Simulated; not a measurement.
## HfS2 monolayer (1T): optical mode 4 Eg to Ag single part against strain, fitted and tested on a withheld row

System: HfS2 monolayer (1T), 1 Hf and 2 S in the cell. From the study “HfS2 monolayer (1T): modes against uniaxial strain along a, the zigzag direction, with the width clamped”.

Method: DFT PBE, scalar-relativistic, plane waves, PAW; PAW set soft_1. Settings shared by all rows: cutoff 420 eV, 9×9×1 k-mesh. The width is clamped, so the contraction across the strain that a free sheet shows is left out. These are harmonic frequencies at zero temperature: anharmonic shifts, linewidths and thermal expansion are left out. Spin-orbit coupling is left out, which can matter for the heavy elements here. The starting cell was built on a prototype and not taken from a measurement. Only the zone centre was solved, so an instability at another wavevector cannot show here. In a sheet the LO-TO splitting vanishes at the zone centre, so no such term is missing here.

Optical modes are counted from below at rest and tracked from member to member by their patterns, and modes that stay within 0.3 cm⁻¹ of each other stand once; the cell is clamped and the atoms are relaxed.

Computed values, one withheld:

| strain (%) | optical mode 4 Eg to Ag single part (cm⁻¹) |
| --- | --- |
| -3 | 248.78 |
| -2 | 249.19 |
| -1 | 249.61 |
| 0 | 250.03 |
| 1 | 250.41 |
| 2 | ? |
| 3 | 251.15 |
| 4 | 251.47 |
| 5 | 251.73 |

Choose a law, fit it, and give the withheld optical mode 4 Eg to Ag single part (strain = 2 %).

**Law.** A mode that keeps its pattern shifts smoothly with strain, linearly at first; a cubic holds the slope and its change. In symbols, ω = c0 + c1 x + c2 x² + c3 x³, x in %, with optical mode 4 Eg to Ag single part in cm⁻¹.

**Fit.** Least squares on 8 rows gives c0 = 250.021, c1 = 0.40728, c2 = -0.0062056 and c3 = -0.001354.

| strain (%) | computed | fit | computed − fit |
| --- | --- | --- | --- |
| -3 | 248.78 | 248.780 | 0.000 |
| -2 | 249.19 | 249.192 | -0.002 |
| -1 | 249.61 | 249.609 | 0.001 |
| 0 | 250.03 | 250.021 | 0.009 |
| 1 | 250.41 | 250.421 | -0.011 |
| 3 | 251.15 | 251.150 | 0.000 |
| 4 | 251.47 | 251.464 | 0.006 |
| 5 | 251.73 | 251.733 | -0.003 |

At zero strain the mode shifts by 0.407 cm⁻¹, or 0.163 %, for each percent of strain.

**Prediction.** At strain = 2 % the law predicts 250.800 cm⁻¹. The computed value is 250.80 cm⁻¹, within one unit of its last digit of the prediction. The row lies between fitted rows, so this is an interpolation. The miss is of the size of the rounding of the printed values.

Wall times in the study that this comes from, which may hold more runs than are used here (PBE, HfS2, 3 atoms, k-mesh 9×9×1, cutoff 420 eV), all on 4 threads of Arm Neoverse V2, shared host:

| run | runs | wall time |
| --- | --- | --- |
| cell relaxation | 2 | 6 to 7.9 s each |
| DFPT phonons | 9 | 35 to 66 s each |
| relaxation of atoms | 8 | 11 to 16 s each |

[Hosts, paths, dates, database ids (printed as entryN), source tags and the programs' standing remarks are cut or masked in the printed files.]
